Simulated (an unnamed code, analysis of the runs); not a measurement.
# Scatterers in a linear Se chain, part 5 of 6

Aim: how strongly do single defects scatter electrons in this chain?

unnamed code; DFT PBEsol, plane waves, PAW; relaxation of a chain's period (the session's first sound run).

So far, transmission at the energy nearest the Fermi level, one spin: step 5 (transmission between the leads, 14 atoms) 2.20; step 8 (transmission between the leads, 15 atoms) 0.291.

## (9) Landauer integrals, 15 atoms

This step: Landauer integrals over the computed T(E), interpolated linearly between its energies (analysis of the runs above).

This step gave:

```yaml
conductance_at_300_k_interpolated_from_t_e: 0.2787 G₀
thermopower_at_300_k: -0.5423 μV/K
lorenz_number_over_l0: 0.8897
```

T(E) held rigid; rough near sharp steps of T(E). Table of conductance at 300 K by shift of the leads' level:

```tsv
shift of the leads' level (eV)	conductance at 300 K (G₀)
-1.6	0.0125
-1.4	0.0116
-1.2	0.00889
-1.0	0.0188
-0.8	0.0409
-0.6	0.0583
-0.4	0.0833
-0.2	0.167
0.0	0.279
0.2	0.140
0.4	0.0785
0.6	0.117
0.8	0.215
1.0	0.407
1.2	0.647
1.4	0.742
1.6	0.670
```

T(E) held rigid; rough near sharp steps of T(E). Thermopower at 300 K against shift of the leads' level:

```tsv
shift of the leads' level (eV)	thermopower at 300 K (μV/K)
-1.6	-2.95
-1.4	12.9
-1.2	-11.7
-1.0	-31.7
-0.8	-20.8
-0.6	-9.16
-0.4	-19.8
-0.2	-28.0
0.0	-0.542
0.2	40.9
0.4	-3.32
0.6	-20.4
0.8	-23.1
1.0	-24.4
1.2	-9.34
1.4	-1.35
1.6	10.4
```

The two levels move by half the bias each and T(E) is held rigid. Current from the zero-bias T(E) against bias:

```tsv
bias (V)	current from the zero-bias T(E) (μA)
0.000	0
0.100	2.13
0.200	4.08
0.300	5.74
0.400	7.09
0.500	8.15
0.600	9.01
0.700	9.73
0.800	10.4
0.900	11.0
1.000	11.6
1.100	12.2
1.200	12.9
1.300	13.6
1.400	14.4
1.500	15.2
1.600	16.2
1.700	17.2
1.800	18.4
1.900	19.7
2.000	21.2
```

The thermopower is -0.542 μV/K. The Lorenz ratio is 0.89, where the Wiedemann-Franz law gives 1. Moving the level by up to 0.1 eV either way gives -20 to 26 μV/K.

## (10) Relaxation of the scattering region, 16 atoms

This step: DFT PBEsol, plane waves, PAW; relaxation of a junction in a chain, ends held (unnamed code).

System of this step: linear Se chain, HH set into the chain. The cell holds 16 atoms: 14 Se and 2 H. Its edges and angles: a = 7.500 Å, b = 7.500 Å, c = 34.373 Å, α = 90.0°, β = 90.0°, γ = 90.0°. Regions: held atoms, 7 atoms (7 Se); free atoms, 9 atoms (7 Se and 2 H). Vacuum lies along a and b. The structure's axis is c.

9 atoms at the defect are free to relax, while 7 stay where the perfect chain has them, so that the ends still repeat as a lead.

Contents of input.yaml:

```yaml
crystal:
  lattice:
    - [7.5, 0.0, 0.0]
    - [0.0, 7.5, 0.0]
    - [0.0, 0.0, 34.3733340126]
  atoms:
    - { symbol: Se, position: [0.5, 0.5, 0.0] }
    - { symbol: Se, position: [0.5, 0.5, 0.068338552] }
    - { symbol: Se, position: [0.5, 0.5, 0.136677103] }
    - { symbol: Se, position: [0.5, 0.5, 0.205015655] }
    - { symbol: Se, position: [0.5, 0.5, 0.273354206] }
    - { symbol: Se, position: [0.5, 0.5, 0.341692758] }
    - { symbol: Se, position: [0.5, 0.5, 0.410031309] }
    - { symbol: Se, position: [0.5, 0.5, 0.478369861] }
    - { symbol: Se, position: [0.5, 0.5, 0.589968691] }
    - { symbol: Se, position: [0.5, 0.5, 0.658307242] }
    - { symbol: Se, position: [0.5, 0.5, 0.726645794] }
    - { symbol: Se, position: [0.5, 0.5, 0.794984345] }
    - { symbol: Se, position: [0.5, 0.5, 0.863322897] }
    - { symbol: Se, position: [0.5, 0.5, 0.931661448] }
    - { symbol: H, position: [0.5, 0.5, 0.520102792] }
    - { symbol: H, position: [0.5, 0.5, 0.544831264] }
kpoints:
  mp_grid: { grid: [1, 1, 2] }
scf:
  occupations: { method: fermi_dirac, width: 0.05 }
hamiltonian:
  xc: pbesol
relax:
  constraints: [{ sites: [0, 1, 2, 3, 11, 12, 13] }]
  f_tol: 0.03
  max_steps: 40
```

The run is started by

```sh
$ dft run input.yaml --threads 4 --pin off --max-ram 8192MiB --backend cpu --events-out ev --progress --plain --runs-dir out
```

Numbers of over 12 decimals in the logs are rounded to 6 here.

What it wrote:

```text
[...]
Crystal: 16 atoms, lattice volume = 1933.500 Å³
Basis set: ecut = 420 eV, 37779 PW (Γ), exchange–correlation on 108×108×480 points (8 copies of the dense FFT grid, shifted against one another)
Bands: 136, of which v1, the nominal top of the filled ones, is band 113 counted from 1 (112 counted from 0)
Symmetry: 8 space group operations
[...]
k-points: 2
[...]
SCF iter   1: F=—  HF=-75958.510227 eV  |F-HF|=—  |Δ(HF+E_count)|=         —  Δρ=5.73e-3  dr2=7.92e0  ethr=1.77e-3  ⟨swp⟩=6.0  Hψ=1043  notcnv=0  defer=3
[...]
SCF iter   8: F=-75958.229929 eV  HF=-75958.229931 eV  |F-HF|=1.69e-6  |Δ(HF+E_count)|=   7.67e-6  Δρ=7.06e-6  dr2=3.55e-6  ethr=9.96e-9  ⟨swp⟩=4.0  Hψ=959  notcnv=0
SCF 1 converged in 8 iterations: F = -75958.229929 eV  dr2 = 3.55e-6
[...]
relax step   1: F+E_penalty+E_count = -75958.22992931 eV  Δ(F+E_penalty+E_count) = +0.000e0 eV  max|allowed force component| = 3.688e0 eV/Å  Δτ_max = 0.0000 Å  (8 SCF iters, dr2 threshold 2.25e-5 eV, accepted)
[...]
SCF iter   6: F=-75958.770164 eV  HF=-75958.770172 eV  |F-HF|=7.71e-6  |Δ(HF+E_count)|=   1.24e-5  Δρ=1.38e-5  dr2=1.14e-5  ethr=4.42e-8  ⟨swp⟩=3.0  Hψ=886  notcnv=0
SCF 2 converged in 6 iterations: F = -75958.770164 eV  dr2 = 1.14e-5
[...]
relax step   2: F+E_penalty+E_count = -75958.77016389 eV  Δ(F+E_penalty+E_count) = -5.402e-1 eV  max|allowed force component| = 1.398e0 eV/Å  Δτ_max = 0.1492 Å  (6 SCF iters, dr2 threshold 1.00e-4 eV, accepted)
SCF iter   1: F=—  HF=-75958.855951 eV  |F-HF|=—  |Δ(HF+E_count)|=         —  Δρ=1.08e-3  dr2=1.67e-1  ethr=1.26e-4  ⟨swp⟩=4.0  Hψ=542  notcnv=0  defer=16
[...]
SCF iter   6: F=-75958.849430 eV  HF=-75958.849442 eV  |F-HF|=1.26e-5  |Δ(HF+E_count)|=   1.31e-5  Δρ=1.44e-5  dr2=1.50e-5  ethr=4.42e-8  ⟨swp⟩=2.5  Hψ=817  notcnv=0
SCF 3 converged in 6 iterations: F = -75958.849430 eV  dr2 = 1.50e-5
relax step   3: F+E_penalty+E_count = -75958.84942970 eV  Δ(F+E_penalty+E_count) = -7.927e-2 eV  max|allowed force component| = 8.147e-1 eV/Å  Δτ_max = 0.0546 Å  (6 SCF iters, dr2 threshold 1.00e-4 eV, accepted)
[...]
relax step   4: F+E_penalty+E_count = -75958.91554478 eV  Δ(F+E_penalty+E_count) = -6.612e-2 eV  max|allowed force component| = 4.932e-1 eV/Å  Δτ_max = 0.0557 Å  (6 SCF iters, dr2 threshold 9.53e-5 eV, accepted)
[...]
relax step   5: F+E_penalty+E_count = -75958.93647991 eV  Δ(F+E_penalty+E_count) = -2.094e-2 eV  max|allowed force component| = 3.668e-1 eV/Å  Δτ_max = 0.0509 Å  (6 SCF iters, dr2 threshold 8.26e-5 eV, accepted)
[...]
relax step   6: F+E_penalty+E_count = -75958.93657083 eV  Δ(F+E_penalty+E_count) = -9.092e-5 eV  max|allowed force component| = 3.099e-1 eV/Å  Δτ_max = 0.0451 Å  (6 SCF iters, dr2 threshold 4.93e-5 eV, accepted)
[...]
relax step   7: F+E_penalty+E_count = -75958.94298108 eV  Δ(F+E_penalty+E_count) = -6.410e-3 eV  max|allowed force component| = 4.881e-2 eV/Å  Δτ_max = 0.0319 Å  (5 SCF iters, dr2 threshold 5.31e-5 eV, accepted)
SCF iter   1: F=—  HF=-75958.943834 eV  |F-HF|=—  |Δ(HF+E_count)|=         —  Δρ=1.76e-4  dr2=2.10e-3  ethr=8.42e-6  ⟨swp⟩=2.0  Hψ=446  notcnv=0  defer=16
[...]
SCF iter   7: F=-75958.943303 eV  HF=-75958.943303 eV  |F-HF|=4.28e-8  |Δ(HF+E_count)|=   1.06e-8  Δρ=7.93e-7  dr2=4.98e-8  ethr=4.42e-11  ⟨swp⟩=4.0  Hψ=782  notcnv=0
SCF 8 converged in 7 iterations: F = -75958.943303 eV  dr2 = 4.98e-8
relax step   8: F+E_penalty+E_count = -75958.94330329 eV  Δ(F+E_penalty+E_count) = -3.222e-4 eV  max|allowed force component| = 1.939e-2 eV/Å  Δτ_max = 0.0087 Å  (7 SCF iters, accepted)
SCF converged after 7 iterations
Free energy (F): -75958.943303 eV
[...]
Internal energy: -75958.830893 eV  (E = F + TS)
E sigma→0 (E₀):  -75958.887098 eV
Entropy (-TS):   -0.112411 eV (-7.026 meV/atom)
Fermi energy:    -2.975378 eV
[...]
--- Forces (eV/Å), atoms counted from 1 ---
  atom   1  Se     0.00000000    -0.00000000     0.10967692
  atom   2  Se    -0.00000000    -0.00000000    -0.11470202
  atom   3  Se    -0.00000000    -0.00000000    -0.15639319
  atom   4  Se    -0.00000000     0.00000000    -0.66781810
  atom   5  Se    -0.00000000     0.00000000    -0.00219961
  atom   6  Se    -0.00000000    -0.00000000    -0.00059433
  atom   7  Se     0.00000000     0.00000000     0.00420774
  atom   8  Se     0.00000000     0.00000000     0.00138466
  atom   9  Se     0.00000000     0.00000000     0.00282677
  atom  10  Se     0.00000000    -0.00000000     0.00537695
  atom  11  Se    -0.00000000     0.00000000    -0.00347149
  atom  12  Se     0.00000000     0.00000000     0.34648934
  atom  13  Se     0.00000000    -0.00000000     0.41270160
  atom  14  Se     0.00000000     0.00000000     0.06878592
  atom  15  H      0.00000000     0.00000000     0.01312090
  atom  16  H     -0.00000000    -0.00000000    -0.01938988
  max |Σ_I F_I| component: 2.17e-6 eV/Å
--- Relaxed structure (8 steps of the walk, 8 accepted, 0 SCFs on fresh bases) ---
  F+E_penalty+E_count = -75958.94330329 eV   max|allowed force component| = 1.939e-2 eV/Å
  atoms:
    - { symbol: Se, position: [0.5, 0.5, 0.0] }
    - { symbol: Se, position: [0.5, 0.5, 0.068339] }
    - { symbol: Se, position: [0.5, 0.5, 0.136677103] }
    - { symbol: Se, position: [0.5, 0.5, 0.205016] }
    - { symbol: Se, position: [0.5, 0.5, 0.272164] }
    - { symbol: Se, position: [0.5, 0.5, 0.338096] }
    - { symbol: Se, position: [0.5, 0.5, 0.404532] }
    - { symbol: Se, position: [0.5, 0.5, 0.469784] }
    - { symbol: Se, position: [0.5, 0.5, 0.597554] }
    - { symbol: Se, position: [0.5, 0.5, 0.662745] }
    - { symbol: Se, position: [0.5, 0.5, 0.729264] }
    - { symbol: Se, position: [0.5, 0.5, 0.794984] }
    - { symbol: Se, position: [0.5, 0.5, 0.863323] }
    - { symbol: Se, position: [0.5, 0.5, 0.931661448] }
    - { symbol: H, position: [0.5, 0.5, 0.521650] }
    - { symbol: H, position: [0.5, 0.5, 0.545656] }
```

The job ended after 69 s (4 threads of Arm Neoverse V1, shared host; peak memory 2.7 GiB; 3.3 min of CPU time).

The steps of the relaxation:

```tsv
step	energy less that of the first step (eV)	largest force component (eV/Å)
1	0.0000	3.6883
2	-0.5402	1.3978
3	-0.6195	0.8147
4	-0.6856	0.4932
5	-0.7066	0.3668
6	-0.7066	0.3099
7	-0.7131	0.0488
8	-0.7134	0.0194
```

The run keeps the 8 symmetry operations that it works with, so distortions that break them were not tested.

The atoms that moved most (Å):

```tsv
atom	dx	dy	dz	length
Se8	0.000	0.000	-0.295	0.295
Se9	0.000	0.000	0.261	0.261
Se7	0.000	0.000	-0.189	0.189
Se10	0.000	0.000	0.153	0.153
Se6	0.000	0.000	-0.124	0.124
Se11	0.000	0.000	0.090	0.090
H15	0.000	0.000	0.053	0.053
Se5	0.000	0.000	-0.041	0.041
```

This step gave:

```
energy at zero smearing : -75958.8871 eV
```

The largest force component on a free atom ends at 0.019 eV/Å, under the limit of 0.03. The first H ends nearest to Se at 1.78 Å.

## (11) Transmission, 16 atoms

This step: DFT PBEsol, plane waves, PAW; transmission of a junction in a chain (unnamed code).

The transmission is computed for this geometry in the same way.

Contents of input.yaml:

```yaml
crystal:
  lattice:
    - [7.5, 0.0, 0.0]
    - [0.0, 7.5, 0.0]
    - [0.0, 0.0, 34.3733340126]
  atoms:
    - { symbol: Se, position: [0.5, 0.5, 0.0] }
    - { symbol: Se, position: [0.5, 0.5, 0.068338552] }
    - { symbol: Se, position: [0.5, 0.5, 0.136677103] }
    - { symbol: Se, position: [0.5, 0.5, 0.205015655] }
    - { symbol: Se, position: [0.5, 0.5, 0.2721639261] }
    - { symbol: Se, position: [0.5, 0.5, 0.3380955242] }
    - { symbol: Se, position: [0.5, 0.5, 0.4045324917] }
    - { symbol: Se, position: [0.5, 0.5, 0.4697841004] }
    - { symbol: Se, position: [0.5, 0.5, 0.5975542393] }
    - { symbol: Se, position: [0.5, 0.5, 0.6627450084] }
    - { symbol: Se, position: [0.5, 0.5, 0.7292636421] }
    - { symbol: Se, position: [0.5, 0.5, 0.794984345] }
    - { symbol: Se, position: [0.5, 0.5, 0.863322897] }
    - { symbol: Se, position: [0.5, 0.5, 0.931661448] }
    - { symbol: H, position: [0.5, 0.5, 0.5216499678] }
    - { symbol: H, position: [0.5, 0.5, 0.5456562424] }
kpoints:
  mp_grid: { grid: [1, 1, 4] }
scf:
  occupations: { method: fermi_dirac, width: 0.05 }
hamiltonian:
  xc: pbesol
output:
  transmission:
    e_range: [-2, 2]
    de: 0.035
    kmesh: [1, 1]
    reduced_basis: true
    leads: [[13, 0]]
  dos: { projected: true, e_range: [-4, 3] }
  write_potential: true
  write_density: true
  volumetric_format: npy
```

What it wrote:

```text
[...]
Crystal: 16 atoms, lattice volume = 1933.500 Å³
Basis set: ecut = 420 eV, 37779 PW (Γ)
Bands: 136, of which v1, the nominal top of the filled ones, is band 113 counted from 1 (112 counted from 0)
Symmetry: 8 space group operations
[...]
k-points: 3 of 4 (time reversal used)
[...]
SCF iter   1: F=—  HF=-75959.088166 eV  |F-HF|=—  |Δ(HF+E_count)|=         —  Δρ=4.88e-3  dr2=5.14e0  ethr=1.77e-3  ⟨swp⟩=6.3  Hψ=1545  notcnv=0  defer=7
[...]
SCF iter  13: F=-75958.869279 eV  HF=-75958.869279 eV  |F-HF|=2.43e-8  |Δ(HF+E_count)|=   2.20e-9  Δρ=6.28e-7  dr2=3.21e-8  ethr=4.42e-11  ⟨swp⟩=4.0  Hψ=916  notcnv=0
SCF 1 converged in 13 iterations: F = -75958.869279 eV  dr2 = 3.21e-8
[...]
transmission: 43 of 258 steps passed
transmission: 86 of 258 steps passed
[...]
transmission: 258 of 258 steps passed
[...]
SCF converged after 13 iterations
Free energy (F): -75958.869279 eV
[...]
Internal energy: -75958.723465 eV  (E = F + TS)
E sigma→0 (E₀):  -75958.796372 eV
Entropy (-TS):   -0.145813 eV (-9.113 meV/atom)
Fermi energy:    -2.991648 eV
[...]
--- Band table (eV) ---
  k-point 0: bands = [... 109 lower, -3.4532, -3.4532, -3.0495, -3.0495, -2.6846, -2.5851, -2.5851, -2.2298, ... 19 higher]
  k-point 1: bands = [... 109 lower, -3.4747, -3.4747, -3.0917, -3.0245, -3.0245, -2.6073, -2.6073, -2.2139, ... 19 higher]
  k-point 2: bands = [... 109 lower, -3.5150, -3.4956, -3.4956, -2.9993, -2.9993, -2.6301, -2.6301, -2.1983, ... 19 higher]
--- Transmission ---
  basis      : 497 plane waves across, 43 finite elements along
  points     : 1, standing for a mesh of 1 x 1
[...]
filled         : 18.6 meV under the level at which it is neutral
    channels       : 3.000000e0 a spin
[...]
junction   : crystal 0 to crystal 0, 0.48 to 32.50 Å
    transmission   : 7.573365e-1 a spin
[...]
conductance    : 1.0428e14 S/m² at 300 K (1.0428e14 on every other energy)
[...]
resistance     : 7.1696e-3 Ω µm² beyond half of each lead's own
```

Wall time 65 s (4 threads); peak memory 3 GiB.

This step gave:

```yaml
energy_at_zero_smearing: -75958.7964 eV
transmission_at_the_energy_nearest_the_fermi_level_one_spin: 0.7573
step_of_the_lead_s_hamiltonian: 39.7 meV
conductance_of_the_junction: 0.7571 G₀
```

Transmission, one spin against energy, zero at the Fermi level:

```tsv
energy (eV)	transmission, one spin
-2.000	0.866
-1.895	0.860
-1.790	0.853
-1.685	0.845
-1.615	0.840
-1.510	0.832
-1.405	0.823
-1.300	0.814
-1.195	0.806
-1.090	0.797
-0.985	0.789
-0.915	0.785
-0.810	0.778
-0.705	0.772
-0.600	0.768
-0.495	0.764
-0.390	0.762
-0.285	0.760
-0.215	0.760
-0.110	0.759
-0.005	0.757
0.100	0.754
0.205	0.748
0.310	0.739
0.415	0.729
0.485	0.722
0.590	0.712
0.695	0.706
0.800	0.706
0.905	0.719
0.975	0.782
1.010	0.664
1.115	0.664
1.185	0.665
1.290	0.666
1.395	0.668
1.500	0.671
1.605	0.675
1.710	0.679
1.815	0.684
1.885	0.687
```

Table of open channels of the lead, one spin by energy, zero at the Fermi level:

```tsv
energy (eV)	open channels of the lead, one spin
-2.000	3
-1.895	3
-1.790	3
-1.685	3
-1.615	3
-1.510	3
-1.405	3
-1.300	3
-1.195	3
-1.090	3
-0.985	3
-0.915	3
-0.810	3
-0.705	3
-0.600	3
-0.495	3
-0.390	3
-0.285	3
-0.215	3
-0.110	3
-0.005	3
0.100	3
0.205	3
0.310	3
0.415	3
0.485	3
0.590	3
0.695	3
0.800	3
0.905	3
1.010	1
1.115	1
1.185	1
1.290	1
1.395	1
1.500	1
1.605	1
1.710	1
1.815	1
1.885	1
```

Projected DOS an atom over height of the atomic layer and energy from the Fermi level. Layers: Se Se Se Se Se Se Se Se H H Se Se Se Se Se Se (hydrogen named only where alone); broadened by a Gaussian of 0.15 eV, since few k-points sample the long cell.

Ten even steps from '_' (0.01 states/eV) to '@' (3.69 states/eV), each cell a mean:
```
________________________________
::::::::::....________......::::
::::--====--::..____..::--====--
........::::::..____..::::::::..
----..____::--::____::--::____..
....::::__..::--____--::..__::::
....::::..__::--____--::____--::
::::__::::__..--____--..__::::__
::::__..::____::____::..__::..__
....--__::..__::____--__..::__--
....::__::..__::____::__..::__::
::::::::..--__--____--__--..--..
::::..::__::__::____::__::__::..
::::..--__--__::____::__::__--..
....--..::....::____::....::..--
::::--..--..--::____----..==..--
----::====__==::____--==__====::
======++::__==::____..--__::==++
****==--::--==..____..----::::==
......::++@@**..____..##@@++::..
______..::--::________::--..____
________________________________
```
Columns: height of the atomic layer (Å) from 0 to 32.0 (not evenly spaced); rows upwards: energy from the Fermi level (eV) from -3.98 to 1.47.

The conductance is 0.757 G₀, with 3 channels a spin open in the lead. The lead's Hamiltonian steps by 39.7 meV, which the program calls too much for a lead.

## (12) Conductance and thermopower from T(E), 16 atoms

This step: Landauer integrals over the computed T(E), interpolated linearly between its energies (analysis of the runs above).

Numbers from this step:

```
conductance at 300 K, interpolated from T(E) : 0.7570 G₀
thermopower at 300 K                         : 0.2228 μV/K
Lorenz number over L0                        : 0.9986
```

T(E) held rigid; rough near sharp steps of T(E). Table of conductance at 300 K by shift of the leads' level:

```tsv
shift of the leads' level (eV)	conductance at 300 K (G₀)
-1.65	0.843
-1.55	0.835
-1.40	0.823
-1.30	0.814
-1.20	0.806
-1.10	0.798
-0.95	0.787
-0.85	0.780
-0.75	0.775
-0.65	0.770
-0.50	0.765
-0.40	0.762
-0.30	0.761
-0.15	0.759
-0.05	0.758
0.05	0.756
0.15	0.751
0.30	0.740
0.40	0.730
0.50	0.720
0.65	0.709
0.75	0.706
0.85	0.712
0.95	0.730
1.10	0.666
1.20	0.665
1.30	0.666
1.40	0.669
1.55	0.673
1.65	0.676
```

T(E) held rigid; rough near sharp steps of T(E). The thermopower at 300 K by shift of the leads' level:

shift of the leads' level (eV), thermopower at 300 K (μV/K) and a bar from the least value:
```
    -1.65       0.66 ############
    -1.55       0.70 ############
    -1.45       0.73 ############
    -1.40       0.74 ############
    -1.30       0.75 ############
    -1.20       0.74 ############
    -1.10       0.71 ############
    -1.05       0.69 ############
    -0.95       0.64 ###########
    -0.85       0.57 ###########
    -0.75       0.50 ###########
    -0.65       0.41 ##########
    -0.60       0.37 ##########
    -0.50       0.28 #########
    -0.40       0.19 #########
    -0.30       0.12 #########
    -0.20       0.08 ########
    -0.15       0.09 ########
    -0.05       0.15 #########
     0.05       0.31 ##########
     0.15       0.55 ###########
     0.20       0.68 ############
     0.30       0.90 #############
     0.40       1.00 #############
     0.50       0.94 #############
     0.60       0.72 ############
     0.65       0.54 ###########
     0.75      -0.04 ########
     0.85      -1.42 
     0.95       1.16 ##############
     1.05       3.99 ##############################
     1.10       1.01 #############
     1.20      -0.09 #######
     1.30      -0.20 #######
     1.40      -0.26 ######
     1.45      -0.29 ######
     1.55      -0.36 ######
     1.65      -0.42 ######
```

The two levels move by half the bias each and T(E) is held rigid. Table of current from the zero-bias T(E) by bias:

```tsv
bias (V)	current from the zero-bias T(E) (μA)
0.000	0
0.100	5.87
0.200	11.7
0.300	17.6
0.400	23.4
0.500	29.3
0.600	35.1
0.700	40.9
0.800	46.7
0.900	52.5
1.000	58.2
1.100	64.0
1.200	69.7
1.300	75.4
1.400	81.2
1.500	86.9
1.600	92.6
1.700	98.4
1.800	104
1.900	110
2.000	116
```

The thermopower is 0.223 μV/K. The Lorenz ratio is 1.00, where the Wiedemann-Franz law gives 1. Moving the level by up to 0.1 eV either way gives 0.11 to 0.43 μV/K.

(Part 5 of 6 ends here.)

[Logs are printed without paths, hosts, clocks, repeated set-up lines and the standing remarks that a program may print on its own settings, such as how far it seeks lower states.]

[Hosts, paths, dates, database ids (printed as entryN), source tags and the programs' standing remarks are cut or masked in the printed files.]
